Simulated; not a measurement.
# RhS2 (1T sheet): how robust is the cRPA U?

Wanted: the sensitivity and cost of U and J for RhS2 (1T sheet).

Main program and level: unnamed code; constrained RPA on LDA, plane waves, PAW.

**1. Starting point**

The cell holds 3 atoms: 1 Rh and 2 S. Cell: a = 3.456 Å, b = 3.456 Å, c = 29.617 Å, α = 90.0°, β = 90.0°, γ = 120.0°. Vacuum lies along c.

The structure was relaxed with LDA. The structure was generated from a model, not taken from a measurement. The runs that relaxed it are not among those shown. The program's search for lower electronic states was switched off, so nothing shows that the state found is the lowest. The default PAW set here is soft_2. Its files were made with PBE. The Coulomb interaction is cut off across the vacuum.

**2. Base: Rh t2g + anion p, bands v9 to v1, 6×6×1 mesh, medium accuracy**

Constrained RPA screens the interaction with every transition except those inside the target bands, which a later many-body model would treat itself.

The input, input.yaml:

```yaml
crystal:
  lattice:
    - [0.0, 2.44376723, 2.44376723]
    - [2.44376723, -2.44376723, 0.0]
    - [17.09949059, 17.09949059, -17.09949059]
  atoms:
    - { symbol: Rh, position: [0.0, 0.0, 0.3192165679] }
    - { symbol: S, position: [0.3333333333, 0.6666666667, 0.3597275861] }
    - { symbol: S, position: [0.6666666667, 0.3333333333, 0.2787055497] }
  periodic: [true, true, false]
kpoints:
  mp_grid: { grid: [12, 12, 1] }
hamiltonian:
  xc: lda
scf:
  occupations: { method: gaussian, width: 0.08 }
  n_extra_bands: 19
  max_iter: 150
  lower_state_search: "off"
output:
  crpa:
    kmesh: [6, 6, 1]
    target_bands: [v9, v1]
    projections:
      - { species: Rh, l: d, shell: 4, orbitals: [dxz, dyz, dxy] }
      - { species: S, l: p, shell: 3 }
  local_orbitals:
    kmesh: [12, 12, 1]
    orbitals:
      - { species: Rh, l: d, shell: 4, orbitals: [dxz, dyz, dxy] }
      - { species: S, l: p, shell: 3 }
    window: { bands: [v9, v1] }
    seedname: lo
```

Command:

```console
$ dft run input.yaml --threads 8 --pin off --max-ram 14745MiB --backend cpu --events-out ev --progress --plain --runs-dir out
```

Numbers of over 12 decimals in the logs are rounded to 6 here.

The program printed:

```text
scf.n_extra_bands = 19 over 15 filled bands (N_el = 29.0): the run solves 34 bands
Engine: dft, aarch64-unknown-linux-gnu
Pseudopotentials: kind: paw
Pseudopotential: Rh, paw, valence charge 17, recommended cutoff 420 eV (normal), Rh.paw
Pseudopotential: S, paw, valence charge 6, recommended cutoff 420 eV (normal), S.paw
Functional definition: SPW92
  exchange = slater_x
  correlation = pw_c
Crystal: 3 atoms, lattice volume = 306.354 Å³
Basis set: ecut = 420 eV, 5937 PW (Γ)
Bands: 34, of which v1, the nominal top of the filled ones, is band 15 counted from 1 (14 counted from 0)
Symmetry: 12 space group operations
Space group: P-3m1 (ITA 164), of the structure as read, at distance tolerance 6.7e-5 Å
k-points: 19 of 144
Non-local potential: Rh, projectors of the file, l = 0: 3, l = 1: 2, l = 2: 2, l = 3: 1
Non-local potential: S, projectors of the file, l = 0: 2, l = 1: 2, l = 2: 2
PAW form: soft (Blöchl's): semilocal exchange-correlation on the pseudo side does not see the compensation charge
PAW frozen core: Rh, regenerated for the run's functional, and the local potential with it (the file was generated under x = pbe(κ = 0.804, μ = 0.219515), c = pbe(β = 0.066725))
PAW frozen core: S, regenerated for the run's functional, and the local potential with it (the file was generated under x = pbe(κ = 0.804, μ = 0.219515), c = pbe(β = 0.066725))
PAW one-centre angular grid: Rh, 590 points (default); XC on 64 Gauss nodes
PAW one-centre angular grid: S, 110 points (default); XC on 64 Gauss nodes
Initial density: superposition of atomic densities (neutral atoms: chi_scale 0, normalization atom), corrected by the library's trained network
Initial wavefunctions: pseudopotential atomic-orbital guess
Functional: x = slater, c = lda
SCF iter   1: F=—  HF=-8018.451204 eV  |F-HF|=—  |Δ(HF+E_count)|=         —  Δρ=3.88e-3  dr2=3.08e-2  ethr=1.77e-3  ⟨swp⟩=11.3  Hψ=5132  notcnv=0  defer=170
preconditioner: auto → LDOS  [metal: Δε(μ)=0.012 eV  Ē_g=13.690 eV  σ=0.080 eV  W_gap=0.08  n_scr=16 (ndim 8)  ℏωp=9.7 eV  f_vac=0.790  D(μ)=5.40/eV (n_scr^D=16)  β→1.0]
SCF iter   2: F=—  HF=-8018.445405 eV  |F-HF|=—  |Δ(HF+E_count)|=   5.80e-3  Δρ=1.56e-3  dr2=4.64e-3  ethr=1.06e-4  ⟨swp⟩=3.6  Hψ=1373  notcnv=0  defer=251
SCF iter   3: F=—  HF=-8018.445259 eV  |F-HF|=—  |Δ(HF+E_count)|=   1.46e-4  Δρ=4.54e-4  dr2=5.27e-4  ethr=1.60e-5  ⟨swp⟩=3.7  Hψ=958  notcnv=0  defer=251
SCF iter   4: F=—  HF=-8018.445190 eV  |F-HF|=—  |Δ(HF+E_count)|=   6.88e-5  Δρ=1.75e-4  dr2=1.65e-4  ethr=1.82e-6  ⟨swp⟩=3.6  Hψ=927  notcnv=0  defer=251
SCF iter   5: F=—  HF=-8018.445145 eV  |F-HF|=—  |Δ(HF+E_count)|=   4.57e-5  Δρ=5.50e-5  dr2=1.14e-5  ethr=5.70e-7  ⟨swp⟩=2.2  Hψ=571  notcnv=0  defer=251
[...]
cRPA screening: q 28/36 (q-point 15)
cRPA screening: q 30/36 (q-point 16)
cRPA screening: q 34/36 (q-point 17)
cRPA screening: q 36/36 (q-point 22)
SCF converged after 7 iterations
Free energy (F): -8018.445151 eV
Harris-Foulkes:  -8018.445151 eV  (|F-HF|=4.55e-7)
Internal energy: -8018.427760 eV  (E = F + TS)
E sigma→0 (E₀):  -8018.436456 eV
Entropy (-TS):   -0.017391 eV (-5.797 meV/atom)
Fermi energy:    -6.151636 eV
--- Per-component energies (eV) ---
  E_band       = -714.821842
  E_kinetic    = 789.114538
  E_local      = -49216.897723  (includes V_loc(G=0)·N_el)
  E_nonlocal   = 418.926430
  E_hartree    = 24016.107987
  E_xc         = -412.814500
  E_vxc        = -453.242971  (∫ρ·V_xc dr)
  E_paw        = -4601.336126  (= ΣΔE_a)
  E_vpaw       = -284.919163  (= ΣTr[D̂ρ^β])
  E_aug_tail   = 0.000733  (compensation charges beyond the density's cutoff)
  E_ewald      = 20987.542024
  E_core_change = 0.928877  (= ΣΔE_core)
  E_smearing   = -0.017391  (= −TS)
  E_closure    = -0.000000  (closes the sum)
  Σ components = -8018.445151   (vs F -8018.445151, Δ=0.00e0)
--- Band table (eV; the first three rows and the last of 19) ---
  k-point 0: bands = [... 11 lower, -7.0713, -6.4071, -6.3370, -6.3370, -2.7432, -2.7432, -0.6641, -0.5519, ... 15 higher]
  k-point 1: bands = [... 11 lower, -6.9044, -6.8778, -6.2570, -6.0451, -3.1963, -2.8709, -0.5077, -0.3847, ... 15 higher]
  k-point 2: bands = [... 11 lower, -7.3247, -6.5620, -6.1633, -5.9594, -3.9851, -3.1103, -0.1244, -0.0144, ... 15 higher]
  k-point 18: bands = [... 11 lower, -8.5692, -8.1018, -6.5163, -6.5163, -3.9289, -3.9289, 1.8230, 2.7755, ... 15 higher]
  the weakly bound empty levels are not read free of the cell's end (no_gap_told)
--- cRPA (band scheme, projected local orbitals): target bands 7..15 (1-based), 9 Wannier function(s), 6×6×1 mesh, 30 bands' worth read of 35 solved, ecut_chi 136.0 eV, v(q+G=0) probe_charge, pair densities all_electron ---
  χ-basis size per q: N_G = 1095..1143
  window electrons = 17.0000, filled by tetrahedron_uncorrected; constrained ε̄⁻¹(q = 0, 0) head = 0.578646; min gauge Gram eig = 0.2854
  Kanamori averages over each shell's own Wannier functions (sites counted from 0, functions from 1):
  Each shell's averages of U are screened by what lies outside the whole window alone: parameters of one model of all the shells.
    Site 0, 4D, 3 of 5 d orbitals (Wannier functions 1, 2, 3; wannier90's mr 2, 3, 5):
      screened: U = 3.8151 eV, U' = 2.8853 eV, J = 0.4526 eV
      screened, to within: U = 1.6e-2 eV, U' = 1.6e-2 eV, J = 7.6e-4 eV
      bare: V = 15.9470 eV, V' = 14.6524 eV, J = 0.6330 eV
    Site 1, 3P, 3 of 3 p orbitals (Wannier functions 4, 5, 6; wannier90's mr 1, 2, 3):
      screened: U = 3.3324 eV, U' = 2.4679 eV, J = 0.3158 eV
      screened, to within: U = 6.6e-3 eV, U' = 6.6e-3 eV, J = 7.2e-4 eV
      bare: V = 11.2855 eV, V' = 9.5478 eV, J = 0.5443 eV
    Site 2, 3P, 3 of 3 p orbitals (Wannier functions 7, 8, 9; wannier90's mr 1, 2, 3):
      screened: U = 3.3324 eV, U' = 2.4679 eV, J = 0.3158 eV
      screened, to within: U = 6.6e-3 eV, U' = 6.6e-3 eV, J = 7.2e-4 eV
      bare: V = 11.2855 eV, V' = 9.5478 eV, J = 0.5443 eV
  Hermiticity witness max|P − P†| over intra, direct and exchange elements: 1.42e-14 eV (screened), 9.63e-17 eV (bare)
  Reality witness max|Im| over intra, direct and exchange elements: 3.01e-12 eV (screened), 9.39e-12 eV (bare)
```

Elapsed: 2 min, on 8 threads of Arm Neoverse V2, shared host; peak memory 2.7 GiB; 15 min of CPU time.

In the SCF lines HF is the Harris–Foulkes energy and dr2 the Hartree energy of the density residual, in eV; the loop may stop once dr2 is under the threshold and the program's other checks hold. Hψ counts applications of the Hamiltonian.

This step gave:

- U: 3.815 eV
- U prime (inter-orbital): 2.885 eV
- J: 0.4526 eV
- bare V: 15.95 eV
- bare J: 0.6330 eV
- stated bound on U: 0.01542 eV
- U over bare V: 0.2392
- electrons in the window: 17.00
- head of the constrained inverse dielectric matrix: 0.5786
- least eigenvalue of the projection's overlap: 0.2854
- target functions: 9
- bands in the sums: 30
- r.m.s. miss of the model bands: 0.001374 eV
- width of the target bands: 6.397 eV
- weight of the projected orbitals in the window: 0.9529

On the Rh t2g shell, screening brings the on-site interaction from 15.9 eV down to U = 3.82 eV.

**3. Changed: 9×9×1 mesh**

Edit input.yaml of step 2 so:

```diff
@@ -21,3 +21,3 @@
   crpa:
-    kmesh: [6, 6, 1]
+    kmesh: [9, 9, 1]
     target_bands: [v9, v1]
@@ -26,8 +26 @@
       - { species: S, l: p, shell: 3 }
-  local_orbitals:
-    kmesh: [12, 12, 1]
-    orbitals:
-      - { species: Rh, l: d, shell: 4, orbitals: [dxz, dyz, dxy] }
-      - { species: S, l: p, shell: 3 }
-    window: { bands: [v9, v1] }
-    seedname: lo
```

The program printed:

```text
[...]
Crystal: 3 atoms, lattice volume = 306.354 Å³
Basis set: ecut = 420 eV, 5937 PW (Γ)
Bands: 34, of which v1, the nominal top of the filled ones, is band 15 counted from 1 (14 counted from 0)
Symmetry: 12 space group operations
[...]
k-points: 19 of 144
[...]
SCF iter   1: F=—  HF=-8018.451204 eV  |F-HF|=—  |Δ(HF+E_count)|=         —  Δρ=3.88e-3  dr2=3.08e-2  ethr=1.77e-3  ⟨swp⟩=11.3  Hψ=5132  notcnv=0  defer=170
[...]
SCF iter   7: F=-8018.445151 eV  HF=-8018.445151 eV  |F-HF|=4.55e-7  |Δ(HF+E_count)|=   2.89e-6  Δρ=4.19e-6  dr2=8.96e-8  ethr=3.45e-10  ⟨swp⟩=20.3  Hψ=6373  notcnv=0
SCF 1 converged in 7 iterations: F = -8018.445151 eV  dr2 = 8.96e-8
[...]
NSCF: frozen V_eff on 12 k-points
[...]
cRPA screening: q 1/81
cRPA screening: q 2/81
cRPA screening: q 6/81 (q-point 3)
cRPA screening: q 10/81 (q-point 4)
cRPA screening: q 14/81 (q-point 5)
[...]
k-point 18: bands = [... 11 lower, -8.5692, -8.1018, -6.5163, -6.5163, -3.9289, -3.9289, 1.8230, 2.7755, ... 15 higher]
  the weakly bound empty levels are not read free of the cell's end (no_gap_told)
[...]
χ-basis size per q: N_G = 1094..1143
[...]
Site 0, 4D, 3 of 5 d orbitals (Wannier functions 1, 2, 3; wannier90's mr 2, 3, 5):
      screened: U = 3.7789 eV, U' = 2.8483 eV, J = 0.4530 eV
      screened, to within: U = 1.5e-2 eV, U' = 1.5e-2 eV, J = 7.2e-4 eV
      bare: V = 15.9413 eV, V' = 14.6467 eV, J = 0.6330 eV
    Site 1, 3P, 3 of 3 p orbitals (Wannier functions 4, 5, 6; wannier90's mr 1, 2, 3):
      screened: U = 3.2736 eV, U' = 2.4080 eV, J = 0.3154 eV
      screened, to within: U = 5.7e-3 eV, U' = 5.7e-3 eV, J = 6.6e-4 eV
      bare: V = 11.2768 eV, V' = 9.5369 eV, J = 0.5443 eV
    Site 2, 3P, 3 of 3 p orbitals (Wannier functions 7, 8, 9; wannier90's mr 1, 2, 3):
      screened: U = 3.2736 eV, U' = 2.4080 eV, J = 0.3154 eV
      screened, to within: U = 5.7e-3 eV, U' = 5.7e-3 eV, J = 6.6e-4 eV
      bare: V = 11.2768 eV, V' = 9.5369 eV, J = 0.5443 eV
[...]
[key lines of the parts left out:]
SCF converged after 7 iterations
Free energy (F): -8018.445151 eV
Fermi energy:    -6.151636 eV
```

Wall time 8 min (8 threads); peak memory 2.9 GiB; 62 min of CPU time.

This step gave:

```yaml
u: 3.779 eV
u_prime_inter_orbital: 2.848 eV
j: 0.4530 eV
bare_v: 15.94 eV
bare_j: 0.6330 eV
stated_bound_on_u: 0.01442 eV
u_over_bare_v: 0.2371
electrons_in_the_window: 17.00
head_of_the_constrained_inverse_dielectric_matrix: 0.5750
least_eigenvalue_of_the_projection_s_overlap: 0.2854
target_functions: 9
bands_in_the_sums: 30
width_of_the_target_bands: 6.397 eV
weight_of_the_projected_orbitals_in_the_window: 0.9529
```

On the Rh t2g shell, screening brings the on-site interaction from 15.9 eV down to U = 3.78 eV.

**4. Changed: 3×3×1 mesh**

Edit input.yaml of step 3 so:

```diff
@@ -21,3 +21,3 @@
   crpa:
-    kmesh: [9, 9, 1]
+    kmesh: [3, 3, 1]
     target_bands: [v9, v1]
```

The program printed:

```text
[...]
Crystal: 3 atoms, lattice volume = 306.354 Å³
Basis set: ecut = 420 eV, 5937 PW (Γ)
Bands: 34, of which v1, the nominal top of the filled ones, is band 15 counted from 1 (14 counted from 0)
Symmetry: 12 space group operations
[...]
k-points: 19 of 144
[...]
screened: U = 3.4649 eV, U' = 2.6086 eV, J = 0.3116 eV
      screened, to within: U = 8.0e-3 eV, U' = 8.0e-3 eV, J = 8.5e-4 eV
      bare: V = 11.3625 eV, V' = 9.6465 eV, J = 0.5341 eV
    Site 2, 3P, 3 of 3 p orbitals (Wannier functions 7, 8, 9; wannier90's mr 1, 2, 3):
      screened: U = 3.4649 eV, U' = 2.6086 eV, J = 0.3116 eV
      screened, to within: U = 8.0e-3 eV, U' = 8.0e-3 eV, J = 8.5e-4 eV
      bare: V = 11.3625 eV, V' = 9.6465 eV, J = 0.5341 eV
[...]
[key lines of the parts left out:]
SCF converged after 7 iterations
Free energy (F): -8018.445151 eV
Fermi energy:    -6.151636 eV
```

It took 18 s on 8 threads; peak memory 2.5 GiB.

This step gave:

* U: 3.944 eV
* U prime (inter-orbital): 3.013 eV
* J: 0.4530 eV
* bare V: 16.01 eV
* bare J: 0.6331 eV
* stated bound on U: 0.01639 eV
* U over bare V: 0.2464
* electrons in the window: 17.00
* head of the constrained inverse dielectric matrix: 0.5837
* least eigenvalue of the projection's overlap: 0.2854
* target functions: 9
* bands in the sums: 30
* width of the target bands: 6.397 eV
* weight of the projected orbitals in the window: 0.9529

On the Rh t2g shell, screening brings the on-site interaction from 16.0 eV down to U = 3.94 eV.

**5. Changed: smooth pair densities**

Edit input.yaml of step 4 so:

```diff
@@ -21,3 +21,3 @@
   crpa:
-    kmesh: [3, 3, 1]
+    kmesh: [6, 6, 1]
     target_bands: [v9, v1]
@@ -26 +26,2 @@
       - { species: S, l: p, shell: 3 }
+    pair_densities: pseudo
```

The program printed:

```text
[...]
Crystal: 3 atoms, lattice volume = 306.354 Å³
Basis set: ecut = 420 eV, 5937 PW (Γ)
Bands: 34, of which v1, the nominal top of the filled ones, is band 15 counted from 1 (14 counted from 0)
Symmetry: 12 space group operations
[...]
k-points: 19 of 144
[...]
screened, sum over states alone: U = 3.7460 eV, U' = 2.6300 eV, J = 0.4106 eV
      bare: V = 11.2855 eV, V' = 9.5478 eV, J = 0.5443 eV
    Site 2, 3P, 3 of 3 p orbitals (Wannier functions 7, 8, 9; wannier90's mr 1, 2, 3):
      screened: U = 3.3393 eV, U' = 2.4695 eV, J = 0.3184 eV
      screened, to within: U = 3.9e-3 eV, U' = 3.9e-3 eV, J = 4.4e-4 eV
      screened, sum over states alone: U = 3.7460 eV, U' = 2.6300 eV, J = 0.4106 eV
      bare: V = 11.2855 eV, V' = 9.5478 eV, J = 0.5443 eV
[...]
[key lines of the parts left out:]
SCF converged after 7 iterations
Free energy (F): -8018.445151 eV
Fermi energy:    -6.151636 eV
```

It took 1.9 min on 8 threads; peak memory 2.6 GiB; 14 min of CPU time.

Numbers from this step:

```
U                                                 : 3.836 eV
U prime (inter-orbital)                           : 2.881 eV
J                                                 : 0.4650 eV
bare V                                            : 15.95 eV
bare J                                            : 0.6330 eV
stated bound on U                                 : 0.01569 eV
U over bare V                                     : 0.2406
electrons in the window                           : 17.00
head of the constrained inverse dielectric matrix : 0.5789
least eigenvalue of the projection's overlap      : 0.2854
target functions                                  : 9
bands in the sums                                 : 30
width of the target bands                         : 6.397 eV
weight of the projected orbitals in the window    : 0.9529
```

On the Rh t2g shell, screening brings the on-site interaction from 15.9 eV down to U = 3.84 eV.

**6. Changed: accuracy high**

Edit input.yaml of step 5 so:

```diff
@@ -26,2 +26,2 @@
       - { species: S, l: p, shell: 3 }
-    pair_densities: pseudo
+    accuracy: high
```

The program printed:

```text
[...]
Crystal: 3 atoms, lattice volume = 306.354 Å³
Basis set: ecut = 420 eV, 5937 PW (Γ)
Bands: 34, of which v1, the nominal top of the filled ones, is band 15 counted from 1 (14 counted from 0)
Symmetry: 12 space group operations
[...]
k-points: 19 of 144
[...]
screened: U = 3.3330 eV, U' = 2.4683 eV, J = 0.3159 eV
      screened, to within: U = 4.7e-4 eV, U' = 4.7e-4 eV, J = 5.3e-5 eV
      bare: V = 11.2855 eV, V' = 9.5478 eV, J = 0.5443 eV
    Site 2, 3P, 3 of 3 p orbitals (Wannier functions 7, 8, 9; wannier90's mr 1, 2, 3):
      screened: U = 3.3330 eV, U' = 2.4683 eV, J = 0.3159 eV
      screened, to within: U = 4.7e-4 eV, U' = 4.7e-4 eV, J = 5.3e-5 eV
      bare: V = 11.2855 eV, V' = 9.5478 eV, J = 0.5443 eV
[...]
[key lines of the parts left out:]
SCF converged after 7 iterations
Free energy (F): -8018.445151 eV
Fermi energy:    -6.151636 eV
```

It took 3.4 min on 8 threads; peak memory 2.8 GiB; 26 min of CPU time.

This step gave:

* U: 3.816 eV
* U prime (inter-orbital): 2.886 eV
* J: 0.4527 eV
* bare V: 15.95 eV
* bare J: 0.6330 eV
* stated bound on U: 8.46e-4 eV
* U over bare V: 0.2393
* electrons in the window: 17.00
* head of the constrained inverse dielectric matrix: 0.5787
* least eigenvalue of the projection's overlap: 0.2854
* target functions: 9
* bands in the sums: 30
* width of the target bands: 6.397 eV
* weight of the projected orbitals in the window: 0.9529

On the Rh t2g shell, screening brings the on-site interaction from 15.9 eV down to U = 3.82 eV.

**7. Changed: more bands than orbitals**

Edit input.yaml of step 6 so:

```diff
@@ -22,3 +22,3 @@
     kmesh: [6, 6, 1]
-    target_bands: [v9, v1]
+    target_bands: [v9, c1]
     projections:
@@ -26,2 +26 @@
       - { species: S, l: p, shell: 3 }
-    accuracy: high
```

The program printed:

```text
Error: invalid value for `output.crpa.projections`: 9 orbital(s) selected but the target window spans 10 band(s); name one orbital per band of it
```

Run time: 0.1 s. Hardware: 8 threads; peak memory 0.081 GiB.

The program refused the input before any cycle.

The program's message: “Error: invalid value for `output.crpa.projections`: 9 orbital(s) selected but the target window spans 10 band(s); name one orbital per band of it”

The fault put into this input: more bands than orbitals.

[end of part 1 of 2]

[Paths, hosts, dates, memory and timing lines, banners, echoed tables and standing remarks are left out of the program output.]

[Logs are printed without paths, hosts, clocks, repeated set-up lines and the standing remarks that a program may print on its own settings, such as how far it seeks lower states.]

[Runs of the session that timed out or met a known fault of the program may be left out.]

[Hosts, paths, dates, database ids (printed as entryN), source tags and the programs' standing remarks are cut or masked in the printed files.]
